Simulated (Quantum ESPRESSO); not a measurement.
# Band extrema and thermoelectric coefficients of GaAs (4H polytype, cell built by hand)

Aim: where do the bands of GaAs (4H polytype, cell built by hand) have their extrema, how heavy are electrons and holes, and what Seebeck coefficient follows?

Main program and level: Quantum ESPRESSO 7.5; DFT PBEsol, scalar-relativistic, plane waves, GBRV ultrasoft pseudopotentials.

**1. Starting point**

Symmetry: P6_3mc, No. 186, hexagonal system. The conventional cell has a = 3.998 Å, b = 3.998 Å, c = 13.057 Å, α = 90.00°, β = 90.00°, γ = 120.00°. Ga has 4 As at 2.45 Å nearest. Nearest to Ga lie 4 As at 2.45 Å. As has 4 Ga at 2.45 Å nearest. Nearest to As lie 4 Ga at 2.45 Å. Farther neighbours are not listed.

**2. A first look on a coarse mesh**

A coarse mesh with broad smearing shows cheaply whether there is a gap and how far the cell is from rest. The later settings follow from it.

File probe.in:

```
 &control
    calculation='scf',
    prefix='x',
    outdir='./tmp',
    pseudo_dir='./pseudo',
    tprnfor=.true.,
    tstress=.true.,
    verbosity='high',
 /
 &system
    ibrav=0,
    nat=8,
    ntyp=2,
    ecutwfc=45.0,
    ecutrho=270.0,
    occupations='smearing',
    smearing='gaussian',
    degauss=0.01,
 /
 &electrons
    conv_thr=1.0d-07,
    mixing_beta=0.7,
    electron_maxstep=100,
 /
ATOMIC_SPECIES
 Ga     69.7230  Ga.upf
 As     74.9216  As.upf
CELL_PARAMETERS angstrom
     3.998000000    0.000000000    0.000000000
    -1.999000000    3.462370000    0.000000000
     0.000000000    0.000000000   13.057413000
ATOMIC_POSITIONS crystal
 Ga     0.666667000   0.333333000   0.000000000
 Ga     0.000000000   0.000000000   0.250000000
 Ga     0.333333000   0.666667000   0.500000000
 Ga     0.000000000   0.000000000   0.750000000
 As     0.666667000   0.333333000   0.187500000
 As     0.000000000   0.000000000   0.437500000
 As     0.333333000   0.666667000   0.687500000
 As     0.000000000   0.000000000   0.937500000
K_POINTS automatic
 6 6 2 0 0 0
```

Launch:

```
OMP_NUM_THREADS=1 mpirun -n 4 pw.x -nk 4 -in probe.in > probe.out
```

Output:

```text
Program PWSCF v.7.5

     This program is part of the open-source Quantum ESPRESSO suite
     for quantum simulation of materials; please cite
         "P. Giannozzi et al., J. Phys.:Condens. Matter 21 395502 (2009);
         "P. Giannozzi et al., J. Phys.:Condens. Matter 29 465901 (2017);
         "P. Giannozzi et al., J. Chem. Phys. 152 154105 (2020);
     in publications or presentations arising from this work. More details at

     Message from routine setup:
     using ibrav=0 with symmetry is DISCOURAGED, use correct ibrav instead

     G-vector sticks info
     --------------------
     sticks:   dense  smooth     PW     G-vecs:    dense   smooth      PW
     Sum        1069     703    211                91401    49719    7947

     Using Slab Decomposition

     bravais-lattice index     =            0
     lattice parameter (alat)  =       7.5551  a.u.
     unit-cell volume          =    1219.7477 (a.u.)^3
     number of atoms/cell      =            8
     number of atomic types    =            2
     number of electrons       =        96.00
     number of Kohn-Sham states=           58
     kinetic-energy cutoff     =      45.0000  Ry
     charge density cutoff     =     270.0000  Ry
     scf convergence threshold =      1.0E-07
     mixing beta               =       0.7000
     number of iterations used =            8  plain     mixing
     Exchange-correlation= SLA  PW   PSX  PSC
                           (   1   4  10   8   0   0   0)

     celldm(1)=   7.555125  celldm(2)=   0.000000  celldm(3)=   0.000000
     celldm(4)=   0.000000  celldm(5)=   0.000000  celldm(6)=   0.000000

     crystal axes: (cart. coord. in units of alat)
               a(1) = (   1.000000   0.000000   0.000000 )
               a(2) = (  -0.500000   0.866026   0.000000 )
               a(3) = (   0.000000   0.000000   3.265986 )

     reciprocal axes: (cart. coord. in units 2 pi/alat)
               b(1) = (  1.000000  0.577350 -0.000000 )
               b(2) = (  0.000000  1.154700  0.000000 )
               b(3) = (  0.000000 -0.000000  0.306186 )

     PseudoPot. # 1 for Ga read from file:
     ./pseudo/Ga.upf
     Pseudo is Ultrasoft + core correction, Zval = 19.0
     Using radial grid of  871 points,  6 beta functions with:
                l(1) =   0
                l(2) =   0
                l(3) =   1
                l(4) =   1
                l(5) =   2
                l(6) =   2
     Q(r) pseudized with  8 coefficients,  rinner =    1.250   1.250   1.250
                                                       1.250   1.250

     PseudoPot. # 2 for As read from file:
     ./pseudo/As.upf
     Pseudo is Ultrasoft + core correction, Zval =  5.0
     Using radial grid of  875 points,  6 beta functions with:
                l(1) =   0
                l(2) =   0
                l(3) =   1
                l(4) =   1
                l(5) =   2
                l(6) =   2
     Q(r) pseudized with  8 coefficients,  rinner =    1.300   1.300   1.300
                                                       1.300   1.300

     atomic species   valence    mass     pseudopotential
     Ga               19.00    69.72300     Ga( 1.00)
     As                5.00    74.92160     As( 1.00)

     12 Sym. Ops. (no inversion) found ( 6 have fractional translation)

                                    s                        frac. trans.

      isym =  1     identity

 cryst.   s( 1) = (     1          0          0      )
                  (     0          1          0      )
                  (     0          0          1      )

 cart.    s( 1) = (  1.0000000  0.0000000  0.0000000 )
                  (  0.0000000  1.0000000  0.0000000 )
                  (  0.0000000  0.0000000  1.0000000 )

      isym =  2     180 deg rotation - cart. axis [0,0,1]

 cryst.   s( 2) = (    -1          0          0      )    f =(  0.0000000 )
                  (     0         -1          0      )       (  0.0000000 )
                  (     0          0          1      )       (  0.5000000 )

 cart.    s( 2) = ( -1.0000000  0.0000000  0.0000000 )    f =(  0.0000000 )
                  (  0.0000000 -1.0000000  0.0000000 )       (  0.0000000 )
                  (  0.0000000  0.0000000  1.0000000 )       (  1.6329931 )

      isym =  3      60 deg rotation - cryst. axis [0,0,1]

 cryst.   s( 3) = (     1          1          0      )    f =( -0.0000010 )
                  (    -1          0          0      )       (  0.0000000 )
                  (     0          0          1      )       (  0.5000000 )

 cart.    s( 3) = (  0.5000000 -0.8660253  0.0000000 )    f =( -0.0000010 )
                  (  0.8660255  0.5000000  0.0000000 )       (  0.0000000 )
                  (  0.0000000  0.0000000  1.0000000 )       (  1.6329931 )

      isym =  4      60 deg rotation - cryst. axis [0,0,-1]

 cryst.   s( 4) = (     0         -1          0      )    f =( -0.0000000 )
                  (     1          1          0      )       (  0.0000010 )
                  (     0          0          1      )       (  0.5000000 )

 cart.    s( 4) = (  0.5000000  0.8660253  0.0000000 )    f =( -0.0000005 )
                  ( -0.8660255  0.5000000  0.0000000 )       (  0.0000009 )
                  (  0.0000000  0.0000000  1.0000000 )       (  1.6329931 )

      isym =  5     120 deg rotation - cryst. axis [0,0,1]

 cryst.   s( 5) = (     0          1          0      )
                  (    -1         -1          0      )
                  (     0          0          1      )

 cart.    s( 5) = ( -0.5000000 -0.8660253  0.0000000 )
                  (  0.8660255 -0.5000000  0.0000000 )
                  (  0.0000000  0.0000000  1.0000000 )

      isym =  6     120 deg rotation - cryst. axis [0,0,-1]

 cryst.   s( 6) = (    -1         -1          0      )
                  (     1          0          0      )
                  (     0          0          1      )

 cart.    s( 6) = ( -0.5000000  0.8660253  0.0000000 )
                  ( -0.8660255 -0.5000000  0.0000000 )
                  (  0.0000000  0.0000000  1.0000000 )

      isym =  7     inv. 180 deg rotation - cart. axis [0,1,0]

 cryst.   s( 7) = (     1          0          0      )    f =( -0.0000010 )
                  (    -1         -1          0      )       (  0.0000000 )
                  (     0          0          1      )       (  0.5000000 )

 cart.    s( 7) = (  1.0000000  0.0000000  0.0000000 )    f =( -0.0000010 )
                  (  0.0000000 -1.0000000  0.0000000 )       (  0.0000000 )
                  (  0.0000000  0.0000000  1.0000000 )       (  1.6329931 )

[...]
11.7534  11.7534

     occupation numbers
[...]
0.0000   0.0000

          k = 0.0000 0.3849 0.0000 (  6220 PWs)   bands (ev):

[...]
12.6920  13.0833

     occupation numbers
[...]
0.0000   0.0000

          k = 0.0000 0.3849-0.1531 (  6212 PWs)   bands (ev):

[...]
12.3712  12.3712

     occupation numbers
[...]
0.0000   0.0000

          k = 0.0000-0.5774 0.0000 (  6238 PWs)   bands (ev):

[...]
12.1717  13.2305

     occupation numbers
[...]
0.0000   0.0000

          k = 0.0000-0.5774-0.1531 (  6248 PWs)   bands (ev):

[...]
occupation numbers
[...]
k = 0.1667 0.2887 0.0000 (  6226 PWs)   bands (ev):

[...]
occupation numbers
[...]
k = 0.1667 0.2887-0.1531 (  6210 PWs)   bands (ev):

[...]
occupation numbers
[...]
k = 0.1667 0.4811 0.0000 (  6226 PWs)   bands (ev):

[...]
12.1603  12.7346

     occupation numbers
[...]
0.0000   0.0000

          k = 0.1667 0.4811-0.1531 (  6238 PWs)   bands (ev):

[...]
12.6683  12.6684

     occupation numbers
[...]
0.0000   0.0000

          k = 0.3333 0.5774 0.0000 (  6210 PWs)   bands (ev):

[...]
13.3470  13.5533

     occupation numbers
[...]
0.0000   0.0000

          k = 0.3333 0.5774-0.1531 (  6204 PWs)   bands (ev):

[...]
9.3250   9.3250  10.5299  10.5299  12.0374  12.0374  12.8198  12.8198
    13.2726  13.2726

     occupation numbers
     1.0000   1.0000   1.0000   1.0000   1.0000   1.0000   1.0000   1.0000
     1.0000   1.0000   1.0000   1.0000   1.0000   1.0000   1.0000   1.0000
     1.0000   1.0000   1.0000   1.0000   1.0000   1.0000   1.0000   1.0000
     1.0000   1.0000   1.0000   1.0000   1.0000   1.0000   1.0000   1.0000
     1.0000   1.0000   1.0000   1.0000   1.0000   1.0000   1.0000   1.0000
     1.0000   1.0000   1.0000   1.0000   1.0000   1.0000   1.0000   1.0000
     0.0000   0.0000   0.0000   0.0000   0.0000   0.0000   0.0000   0.0000
     0.0000   0.0000

     the Fermi energy is     7.4432 ev

!    total energy              =   -1820.07860531 Ry
     estimated scf accuracy    <       0.00000010 Ry
     smearing contrib. (-TS)   =      -0.00001222 Ry
     internal energy E=F+TS    =   -1820.07859310 Ry

     The total energy is F=E-TS. E is the sum of the following terms:
     one-electron contribution =   -1629.02513987 Ry
     hartree contribution      =     845.48875454 Ry
     xc contribution           =    -317.23975599 Ry
     ewald contribution        =    -719.30245177 Ry

     convergence has been achieved in  11 iterations

     Forces acting on atoms (cartesian axes, Ry/au):

     atom    1 type  1   force =    -0.00000000    0.00000000   -0.00225422
     atom    2 type  1   force =    -0.00000000   -0.00000000    0.00158298
     atom    3 type  1   force =     0.00000000   -0.00000000   -0.00225422
     atom    4 type  1   force =     0.00000000    0.00000000    0.00158298
     atom    5 type  2   force =     0.00000000   -0.00000000    0.00308306
     atom    6 type  2   force =     0.00000000    0.00000000   -0.00241183
     atom    7 type  2   force =     0.00000000    0.00000000    0.00308306
     atom    8 type  2   force =     0.00000000    0.00000000   -0.00241183
     The non-local contrib.  to forces
     atom    1 type  1   force =     0.00000000   -0.00000000   -0.00278107
     atom    2 type  1   force =     0.00000000   -0.00000000   -0.01880241
     atom    3 type  1   force =     0.00000000   -0.00000000   -0.00278107
     atom    4 type  1   force =     0.00000000    0.00000000   -0.01880241
     atom    5 type  2   force =     0.00000000    0.00000000   -0.00577112
     atom    6 type  2   force =     0.00000000    0.00000000   -0.00360099
     atom    7 type  2   force =     0.00000000   -0.00000000   -0.00577112
     atom    8 type  2   force =     0.00000000    0.00000000   -0.00360099
     The ionic contribution  to forces
[...]
The local contribution  to forces
[...]
The core correction contribution to forces
[...]
The Hubbard contrib.    to forces
[...]
The SCF correction term to forces
     atom    1 type  1   force =     0.00000003   -0.00000002   -0.00000480
     atom    2 type  1   force =    -0.00000003    0.00000002   -0.00004527
     atom    3 type  1   force =    -0.00000010    0.00000006   -0.00000480
     atom    4 type  1   force =    -0.00000003    0.00000002   -0.00004527
     atom    5 type  2   force =     0.00000000   -0.00000000   -0.00001494
     atom    6 type  2   force =     0.00000000   -0.00000000    0.00000966
     atom    7 type  2   force =    -0.00000000    0.00000000   -0.00001494
     atom    8 type  2   force =    -0.00000000    0.00000000    0.00000966

     Total force =     0.006769     Total SCF correction =     0.000069

     Computing stress (Cartesian axis) and pressure

          total   stress  (Ry/bohr**3)                   (kbar)     P=       -2.70
  -0.00002798  -0.00000000   0.00000000           -4.12       -0.00        0.00
   0.00000000  -0.00002798   0.00000000            0.00       -4.12        0.00
   0.00000000   0.00000000   0.00000093            0.00        0.00        0.14

     kinetic stress (kbar)   8751.00      0.00      0.00
                                0.00   8751.00      0.00
                                0.00      0.00   8750.72

     local   stress (kbar)  -7718.56      0.02      0.00
                                0.02  -7718.54     -0.00
                                0.00     -0.00  -8357.58

     nonloc. stress (kbar)   1410.09      0.00      0.00
                                0.00   1410.09      0.00
                                0.00      0.00   1413.15

     hartree stress (kbar)  33901.62     -0.00     -0.00
                               -0.00  33901.62      0.00
                               -0.00      0.00  34165.13

     exc-cor stress (kbar)   9898.45     -0.00     -0.00
                               -0.00   9898.45      0.00
                               -0.00      0.00   9898.52

     corecor stress (kbar) -17204.64      0.00      0.00
                                0.00 -17204.64     -0.00
                                0.00     -0.00 -17204.05

     ewald   stress (kbar) -29042.08     -0.03     -0.00
                               -0.03 -29042.12      0.00
                               -0.00      0.00 -28665.75

     hubbard stress (kbar)      0.00      0.00      0.00
                                0.00      0.00      0.00
                                0.00      0.00      0.00

     DFT-D   stress (kbar)      0.00      0.00      0.00
[...]
XDM     stress (kbar)      0.00      0.00      0.00
[...]
dft-nl  stress (kbar)      0.00      0.00      0.00
                                0.00      0.00      0.00
                                0.00      0.00      0.00

     TS-vdW  stress (kbar)      0.00      0.00      0.00
                                0.00      0.00      0.00
                                0.00      0.00      0.00

     MDB     stress (kbar)      0.00      0.00      0.00
                                0.00      0.00      0.00
                                0.00      0.00      0.00

     3D-RISM stress (kbar)      0.00      0.00      0.00
                                0.00      0.00      0.00
                                0.00      0.00      0.00

     Writing all to output data dir ./tmp/x.save/ :
     XML data file, charge density, pseudopotentials, collected wavefunctions

   JOB DONE.
```

Elapsed: 43 s, on 4 MPI ranks of Arm Neoverse V2, shared host; peak memory 0.22 GiB; 2.8 min of CPU time.

Numbers from this step:

```
free energy                  : -24763.4310 eV
energy per atom              : -3095.4289 eV
volume per atom              : 22.59 Å³
pressure                     : -0.27 GPa
gap on the ground-state mesh : 0.4651 eV
```

Force by atom:

```csv
atom,x (eV/Å),y (eV/Å),z (eV/Å),size
Ga1,0.0000,0.0000,-0.0580,0.0580
Ga2,0.0000,0.0000,0.0407,0.0407
Ga3,0.0000,0.0000,-0.0580,0.0580
Ga4,0.0000,0.0000,0.0407,0.0407
As5,0.0000,0.0000,0.0793,0.0793
As6,0.0000,0.0000,-0.0620,0.0620
As7,0.0000,0.0000,0.0793,0.0793
As8,0.0000,0.0000,-0.0620,0.0620
```

The cell starts near rest (-0.3 GPa), and the mesh shows a gap of 0.47 eV.

[end of part 1 of 6]

[Launcher and loader lines and one remark on files are left out of these logs.]

[Logs are printed without paths, hosts, clocks, repeated set-up lines and the standing remarks that a program may print on its own settings, such as how far it seeks lower states.]

[Hosts, paths, dates, database ids (printed as entryN), source tags and the programs' standing remarks are cut or masked in the printed files.]
